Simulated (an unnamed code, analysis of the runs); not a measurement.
# Scatterers in a linear Li chain, part 3 of 5

Wanted: T(E), conductance and thermopower of the chain with each of a few defects.

unnamed code; DFT RPBE, plane waves, PAW; relaxation of a chain's period (the session's first sound run).

So far, channels at the energy nearest the Fermi level, one spin: step 3 (the wire at its relaxed period) 1.

## Step 5: Transmission between the leads, 15 atoms, spin none

This step: DFT RPBE, plane waves, PAW; transmission of a junction in a chain (unnamed code).

The cell is now read as a scatterer between two semi-infinite leads, named by two sites one period apart. The scattering states in its self-consistent potential are matched to the leads' states at each energy. One point across is taken, as for a wire in vacuum.

input.yaml

```yaml
crystal:
  lattice:
    - [7.5, 0.0, 0.0]
    - [0.0, 7.5, 0.0]
    - [0.0, 0.0, 40.8648024153]
  atoms:
    - { symbol: Li, position: [0.5, 0.5, 0.0] }
    - { symbol: Li, position: [0.5, 0.5, 0.074117955] }
    - { symbol: Li, position: [0.5, 0.5, 0.148235909] }
    - { symbol: Li, position: [0.5, 0.5, 0.222353864] }
    - { symbol: Li, position: [0.5, 0.5, 0.2925118805] }
    - { symbol: Li, position: [0.5, 0.5, 0.3654640965] }
    - { symbol: Li, position: [0.5, 0.5, 0.433691377] }
    - { symbol: Li, position: [0.5, 0.5, 0.5660236961] }
    - { symbol: Li, position: [0.5, 0.5, 0.6342759581] }
    - { symbol: Li, position: [0.5, 0.5, 0.7073848278] }
    - { symbol: Li, position: [0.5, 0.5, 0.777646136] }
    - { symbol: Li, position: [0.5, 0.5, 0.851764091] }
    - { symbol: Li, position: [0.5, 0.5, 0.925882045] }
    - { symbol: H, position: [0.5, 0.5, 0.4905172652] }
    - { symbol: H, position: [0.5, 0.5, 0.5092271005] }
kpoints:
  mp_grid: { grid: [1, 1, 3] }
scf:
  occupations: { method: fermi_dirac, width: 0.05 }
hamiltonian:
  xc: rpbe
output:
  transmission:
    e_range: [-2, 2]
    de: 0.035
    kmesh: [1, 1]
    reduced_basis: true
    leads: [[12, 0]]
  dos: { projected: true, e_range: [-4, 3] }
  write_potential: true
  write_density: true
  volumetric_format: npy
  elf: true
```

Started as:

```bash
dft run input.yaml --threads 4 --pin off --max-ram 8192MiB --backend cpu --events-out ev --progress --plain --runs-dir out
```

Numbers of over 12 decimals in the logs are rounded to 6 here.

Log:

```text
[...]
Crystal: 15 atoms, lattice volume = 2298.645 Å³
Basis set: ecut = 420 eV, 44937 PW (Γ)
Bands: 36, of which v1, the nominal top of the filled ones, is band 21 counted from 1 (20 counted from 0)
Symmetry: 8 space group operations
[...]
k-points: 2 of 3 (time reversal used)
[...]
SCF iter   1: F=—  HF=-2691.158935 eV  |F-HF|=—  |Δ(HF+E_count)|=         —  Δρ=1.77e-3  dr2=3.65e0  ethr=1.77e-3  ⟨swp⟩=19.5  Hψ=644  notcnv=0  defer=3
[...]
SCF iter   9: F=-2690.801284 eV  HF=-2690.801284 eV  |F-HF|=1.14e-8  |Δ(HF+E_count)|=   2.67e-7  Δρ=7.41e-7  dr2=6.34e-8  ethr=2.44e-10  ⟨swp⟩=25.0  Hψ=430  notcnv=0
SCF 1 converged in 9 iterations: F = -2690.801284 eV  dr2 = 6.34e-8
[...]
transmission: 51 of 306 steps passed
transmission: 102 of 306 steps passed
[...]
transmission: 306 of 306 steps passed
WARN: The input density's exchange-correlation potential varies sharply where the density is thin. Do not read a vacuum level from v_tot or v_xc, or from such a field of the output density. On a cell that repeats whose density bears no net charge and no dipole along the vacuum's axis use v_es (v_loc + v_h of the components); under efield.dipole_correction with no amplitude use v_es + v_field, which holds any external [...]
SCF converged after 9 iterations
Free energy (F): -2690.801284 eV
[...]
Internal energy: -2690.720159 eV  (E = F + TS)
E sigma→0 (E₀):  -2690.760721 eV
Entropy (-TS):   -0.081125 eV (-5.408 meV/atom)
Fermi energy:    -2.682565 eV
[...]
--- Band table (eV) ---
  k-point 0: bands = [... 17 lower, -3.2229, -3.0477, -2.9146, -2.6524, -2.4808, -2.1336, -1.9680, -1.5824, ... 11 higher]
  k-point 1: bands = [... 17 lower, -3.2026, -3.0778, -2.8765, -2.6996, -2.4258, -2.2032, -1.8868, -1.6807, ... 11 higher]
--- Transmission ---
  basis      : 497 plane waves across, 51 finite elements along
  points     : 1, standing for a mesh of 1 x 1
[...]
crystal 0  : Li1, at the sites [12, 0], period 3.0288 Å, over 21.20 Å; its Hamiltonian steps by up to 11.1 meV
[...]
filled         : 6.3 meV over the level at which it is neutral
    channels       : 1.000000e0 a spin
[...]
junction   : crystal 0 to crystal 0, 1.51 to 39.35 Å
    transmission   : 1.882793e-1 a spin
    error estimate : 2.945245e-5 a spin from the reduction of the transverse basis, at the most 8.836969e-4 at 1.815000 eV
    conductance    : 2.5857e13 S/m² at 300 K (2.5850e13 on every other energy)
    error estimate : 0.0 % from the energy spacing and 0.0 % from band edges of the leads and from resonances (wavevectors taken as independent; lower de), 0.0 % from the reduction of the transverse basis, 0.3 % from the steps of its leads' Hamiltonians or their offsets (lay more layers), 0.0 % from the distance to neutral
    resistance     : 3.1415e-2 Ω µm² beyond half of each lead's own
```

The job ended after 17 s (4 threads of AMD EPYC 9R14 (Zen 4), shared host; peak memory 1.4 GiB).

This step gave:

| Item | Value |
| --- | --- |
| energy at zero smearing | -2690.7607 eV |
| transmission at the energy nearest the Fermi level, one spin | 0.1883 |
| step of the lead's Hamiltonian | 11.1 meV |
| conductance of the junction | 0.1877 G₀ |

Table of transmission, one spin by energy, zero at the Fermi level:

```
energy (eV)  transmission, one spin
     -2.000                       0
     -1.790                       0
     -1.615                       0
     -1.405                       0
     -1.195                       0
     -0.985                       0
     -0.810                       0
     -0.600                  0.0741
     -0.390                   0.143
     -0.215                   0.168
     -0.005                   0.188
      0.205                   0.191
      0.415                   0.238
      0.590                   0.303
      0.800                   0.388
      1.010                   0.520
      1.185                   0.705
      1.290                   0.781
      1.395                       0
      1.605                       0
      1.815                   0.772
```

Table of open channels of the lead, one spin by energy, zero at the Fermi level:

```
energy (eV)  open channels of the lead, one spin
     -0.810                                    0
     -0.600                                    1
     -0.390                                    1
     -0.215                                    1
     -0.005                                    1
      0.205                                    1
      0.415                                    1
      0.590                                    1
      0.800                                    1
      1.010                                    1
      1.185                                    1
      1.395                                    0
      1.605                                    0
      1.815                                    2
```

Projected DOS an atom over height of the atomic layer and energy from the Fermi level. Layers: Li Li Li Li Li Li Li H H Li Li Li Li Li Li (hydrogen named only where alone); broadened by a Gaussian of 0.15 eV, since few k-points sample the long cell.

Ten even steps from '0' (0.00 states/eV) to '9' (1.75 states/eV), each cell a mean:
```
000010022001000
211112122121111
122113211231122
222312200221322
232421300312423
333250400405233
444351600615344
655635600663655
777779500597777
334454100145443
000000000000000
000000000000000
000000000000000
000000000000000
000000000000000
000000000000000
000000000000000
000000000000000
000000000000000
000000000000000
000000000000000
000000000000000
```
Columns: height of the atomic layer (Å) from 0 to 37.8 (not evenly spaced); rows upwards: energy from the Fermi level (eV) from -3.98 to 1.47.

ELF in the ca plane at fractional y = 0.500, with atoms of Li and H within 0.2 Å of it. It is the smooth field of the valence electrons, not physical close to the nuclei.

Values in units of 1e-1, 11 rows by 16 columns, each cell a mean:
```
 5.3  3.6  2.1  1.9  4.1  8.3  9.7  9.8  4.0  0.0  0.3  7.7  9.8  9.4  6.8  2.8
 7.7  6.0  4.8  4.0  6.2  9.3  9.9  9.5  2.7  0.0  0.1  6.2  9.8  9.8  8.4  4.8
 9.3  8.1  8.3  7.2  8.0  9.8 10.0  9.0  1.5  0.1  0.1  4.7  9.8 10.0  9.4  7.1
 8.3  4.6  9.4  7.0  4.8  9.8  8.0  4.2  1.5  4.8  3.0  2.5  5.1  9.6  8.4  3.9
 3.9  3.1  7.0  3.3  3.0  7.8  3.1  2.4  4.4  9.8  8.8  1.5  3.5  6.0  4.3  3.1
 4.1  7.7  5.9  3.8  7.4  6.5  4.4  6.1  5.6 10.0  9.7  2.3  9.1  4.8  4.2  7.9
 4.7  1.4  7.9  3.9  1.5  8.7  3.6  1.1  3.5  9.4  7.7  1.4  1.4  7.1  5.1  1.3
 9.1  6.7  9.3  7.7  6.7  9.9  9.3  6.4  1.2  2.4  1.4  3.3  7.6  9.9  9.2  5.8
 9.0  7.7  7.4  6.4  7.6  9.7  9.9  9.2  1.8  0.0  0.1  5.2  9.8  9.9  9.2  6.6
 6.9  5.2  3.8  3.2  5.5  9.0  9.8  9.6  3.0  0.0  0.2  6.6  9.8  9.7  7.9  4.1
 4.9  3.2  1.8  1.6  3.8  8.1  9.7  9.8  4.3  0.0  0.3  8.0  9.8  9.3  6.5  2.5
```
Columns run along c (16.0 Å, from fractional 0.27 to 0.66 of the cell), rows up along a (7.5 Å). Atoms in or near the plane, at fractional coordinates: Li at (0.29, 0.50), Li at (0.37, 0.50), Li at (0.43, 0.50), Li at (0.57, 0.50), Li at (0.63, 0.50), H at (0.49, 0.50), H at (0.51, 0.50).

Electrostatic potential energy in the ca plane at fractional y = 0.500, with atoms of Li and H within 0.2 Å of it. With pseudopotentials it is smooth inside the atoms' cores, unlike the true potential.

Values in eV, 11 rows by 16 columns, each cell a mean:
```
  1   1   1   1   1   1   1   0   0   0   0   0   1   1   1   1
  1   1   1   1   1   1   1   0   0   0   0   0   0   1   1   1
  0   0   0   0   0   1   0  -1   0   0   0   0   0   0   0   0
 -1  -3  -1  -2  -2   0  -2  -3  -1  -1  -1  -2  -3  -1  -1  -3
 -7 -16  -3  -7 -16  -3 -10 -14  -4  -8  -6  -6 -18  -4  -6 -16
-12 -27  -5 -13 -26  -4 -18 -23  -5 -25 -17  -8 -29  -7 -12 -27
 -5 -10  -3  -5 -10  -2  -7  -9  -3  -3  -3  -4 -11  -3  -4 -10
 -1  -1   0  -1  -1   0  -1  -2  -1   0  -1  -1  -2   0   0  -1
  0   0   0   0   0   1   0   0   0   0   0   0   0   1   1   0
  1   1   1   1   1   1   1   0   0   0   0   0   0   1   1   1
  1   1   1   1   1   1   1   0   0   0   0   0   1   1   1   1
```
Columns run along c (16.0 Å, from fractional 0.27 to 0.66 of the cell; values clipped at the 3rd and 97th percentile), rows up along a (7.5 Å). Atoms in or near the plane, at fractional coordinates: Li at (0.29, 0.50), Li at (0.37, 0.50), Li at (0.43, 0.50), Li at (0.57, 0.50), Li at (0.63, 0.50), H at (0.49, 0.50), H at (0.51, 0.50).

Valence density in the ca plane at fractional y = 0.500, with atoms of Li and H within 0.2 Å of it. It is the smooth field of the valence electrons, not physical close to the nuclei.

Values in e/Å³, 11 rows by 16 columns, each cell a mean:
```
0.0 0.0 0.0 0.0 0.0 0.0 0.0 0.0 0.0 0.0 0.0 0.0 0.0 0.0 0.0 0.0
0.0 0.0 0.0 0.0 0.0 0.0 0.0 0.0 0.0 0.0 0.0 0.0 0.0 0.0 0.0 0.0
0.0 0.0 0.0 0.0 0.0 0.0 0.0 0.0 0.0 0.0 0.0 0.0 0.0 0.0 0.0 0.0
0.0 0.0 0.0 0.0 0.0 0.0 0.0 0.0 0.0 0.0 0.0 0.0 0.0 0.0 0.0 0.0
0.1 0.7 0.0 0.1 0.7 0.1 0.3 0.5 0.1 0.4 0.2 0.0 0.8 0.1 0.1 0.8
0.4 3.7 0.1 0.5 3.6 0.1 1.5 2.6 0.1 1.2 0.7 0.1 4.0 0.1 0.4 3.7
0.1 0.2 0.0 0.0 0.2 0.1 0.1 0.1 0.0 0.2 0.1 0.0 0.2 0.1 0.1 0.2
0.0 0.0 0.0 0.0 0.0 0.0 0.0 0.0 0.0 0.0 0.0 0.0 0.0 0.0 0.0 0.0
0.0 0.0 0.0 0.0 0.0 0.0 0.0 0.0 0.0 0.0 0.0 0.0 0.0 0.0 0.0 0.0
0.0 0.0 0.0 0.0 0.0 0.0 0.0 0.0 0.0 0.0 0.0 0.0 0.0 0.0 0.0 0.0
0.0 0.0 0.0 0.0 0.0 0.0 0.0 0.0 0.0 0.0 0.0 0.0 0.0 0.0 0.0 0.0
```
Columns run along c (16.0 Å, from fractional 0.27 to 0.66 of the cell), rows up along a (7.5 Å). Atoms in or near the plane, at fractional coordinates: Li at (0.29, 0.50), Li at (0.37, 0.50), Li at (0.43, 0.50), Li at (0.57, 0.50), Li at (0.63, 0.50), H at (0.49, 0.50), H at (0.51, 0.50).

By hand: the program gives 2.5857 × 10^13 S/m² over the cell's cross-section of 56.25 Å² = 5.625 × 10^-19 m², so one cell conducts 1.454 × 10^-5 S. Divided by G0 = 2e²/h = 7.748 × 10^-5 S this is 0.188 G0, a resistance of 68.8 kΩ.

The conductance is 0.188 G₀, with 1 channel a spin open in the lead. The lead's Hamiltonian steps by 11.1 meV, which the program lets pass, though it counts in the error estimate.

## Step 6: Landauer integrals, 15 atoms

This step: Landauer integrals over the computed T(E), interpolated linearly between its energies (analysis of the runs above).

Conductance and thermopower are moments of T(E) over the thermal window; sliding the window along E stands for a gate that leaves T(E) rigid.

Numbers from this step:

* conductance at 300 K, interpolated from T(E): 0.1877 G₀
* thermopower at 300 K: -0.03358 μV/K
* Lorenz number over L0: 0.9918

T(E) held rigid; rough near sharp steps of T(E). The conductance at 300 K by shift of the leads' level:

```
shift of the leads' level (eV)  conductance at 300 K (G₀)
                         -0.85                    0.00330
                         -0.75                     0.0559
                         -0.60                     0.0785
                         -0.50                      0.123
                         -0.40                      0.142
                         -0.30                      0.153
                         -0.15                      0.178
                         -0.05                      0.187
                          0.05                      0.187
                          0.20                      0.192
                          0.30                      0.208
                          0.40                      0.234
                          0.50                      0.268
                          0.65                      0.326
                          0.75                      0.367
                          0.85                      0.414
                          1.00                      0.515
                          1.10                      0.611
                          1.20                      0.713
                          1.30                      0.712
                          1.45                     0.0409
                          1.65                    0.00275
```

T(E) held rigid; rough near sharp steps of T(E). Thermopower at 300 K against shift of the leads' level:

```
shift of the leads' level (eV)  thermopower at 300 K (μV/K)
                         -0.85                         -363
                         -0.80                         -204
                         -0.70                        -1.67
                         -0.65                        -15.4
                         -0.60                        -35.6
                         -0.55                        -32.0
                         -0.45                        -10.4
                         -0.40                        -5.71
                         -0.35                        -5.38
                         -0.25                        -7.85
                         -0.20                        -7.44
                         -0.15                        -5.74
                         -0.05                        -1.36
                          0.00                      -0.0336
                          0.05                        0.246
                          0.10                       -0.479
                          0.20                        -3.84
                          0.25                        -5.77
                          0.30                        -7.49
                          0.40                        -9.66
                          0.45                        -10.0
                          0.50                        -10.0
                          0.60                        -9.32
                          0.65                        -8.92
                          0.70                        -8.65
                          0.75                        -8.61
                          0.85                        -9.40
                          0.90                        -10.2
                          0.95                        -11.1
                          1.05                        -12.6
                          1.10                        -12.5
                          1.15                        -11.2
                          1.25                       0.0711
                          1.30                         20.8
                          1.35                         72.8
                          1.40                          177
                          1.50                          487
                          1.65                         -557
```

The two levels move by half the bias each and T(E) is held rigid. Table of current from the zero-bias T(E) by bias:

```
bias (V)  current from the zero-bias T(E) (μA)
   0.000                                     0
   0.100                                  1.45
   0.200                                  2.90
   0.300                                  4.33
   0.400                                  5.74
   0.500                                  7.14
   0.600                                  8.53
   0.700                                  9.94
   0.800                                  11.4
   0.900                                  12.9
   1.000                                  14.4
   1.100                                  15.9
   1.200                                  17.4
   1.300                                  18.9
   1.400                                  20.4
   1.500                                  22.1
   1.600                                  23.7
   1.700                                  25.3
   1.800                                  26.9
   1.900                                  28.7
   2.000                                  30.6
```

By hand, Mott's formula: S = −(π²k²T/3e) d ln T/dE, and π²k²T/3e = 7.33 μV/K × eV at 300 K. The computed T is 0.187 at -0.075 eV and 0.187 at +0.065 eV, so d ln T/dE ≈ -0.0287 per eV and S ≈ 0.210 μV/K, against -0.0336 from the integrals.

The thermopower is -0.0336 μV/K. The Lorenz ratio is 0.99, where the Wiedemann-Franz law gives 1. Moving the level by up to 0.1 eV either way gives -3.5 to 0.25 μV/K.

(Continued in part 4 of 5.)

[Logs are printed without paths, hosts, clocks, repeated set-up lines and the standing remarks that a program may print on its own settings, such as how far it seeks lower states.]

[Hosts, paths, dates, database ids (printed as entryN), source tags and the programs' standing remarks are cut or masked in the printed files.]
